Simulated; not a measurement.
### CaMgI4, from a guessed structure to a relaxed one

It takes space group P2/m (No. 10, monoclinic). The conventional cell has a = 7.047 Å, b = 4.261 Å, c = 7.470 Å, α = 90.00°, β = 90.12°, γ = 90.00°. Nearest to I lie 1 Mg at 2.94 Å and 2 Ca at 3.08 Å. I has 2 Mg at 2.94 Å and 1 Ca at 3.09 Å nearest. Ca has 6 I at 3.08 to 3.09 Å nearest. Nearest to Mg lie 6 I at 2.94 Å. Farther neighbours and most contacts between anions are not listed.

- method: DFT, PBEsol, plane-wave PAW, files of the set soft_1, scalar-relativistic, no spin, cell and ions relaxed at zero pressure; PAW set soft_1
- program: unnamed code
- settings: cutoff 420 eV, 4×6×4 k-mesh, Fermi-Dirac occupations, smearing width 0.05 eV, PAW set soft 1
- cost: 1 run, 27 s in all on 4 threads of AMD EPYC 7B13 (Zen 3), shared host (the runs of this entry)
- notes: Spin-orbit coupling is left out, which can matter for elements this heavy.
- space group, relaxed: P2/m
- conventional cell: a = 7.047, b = 4.261, c = 7.470 Å; α = 90.0°, β = 90.1°, γ = 90.0°
- volume per atom: 37.38 Å³ (guess 40.60)

CaMgI4 relaxes to P2/m with a = 7.047, b = 4.261 and c = 7.470 Å. The guessed volume was 9 % too large.

[Hosts, paths, dates, database ids (printed as entryN), source tags and the programs' standing remarks are cut or masked in the printed files.]
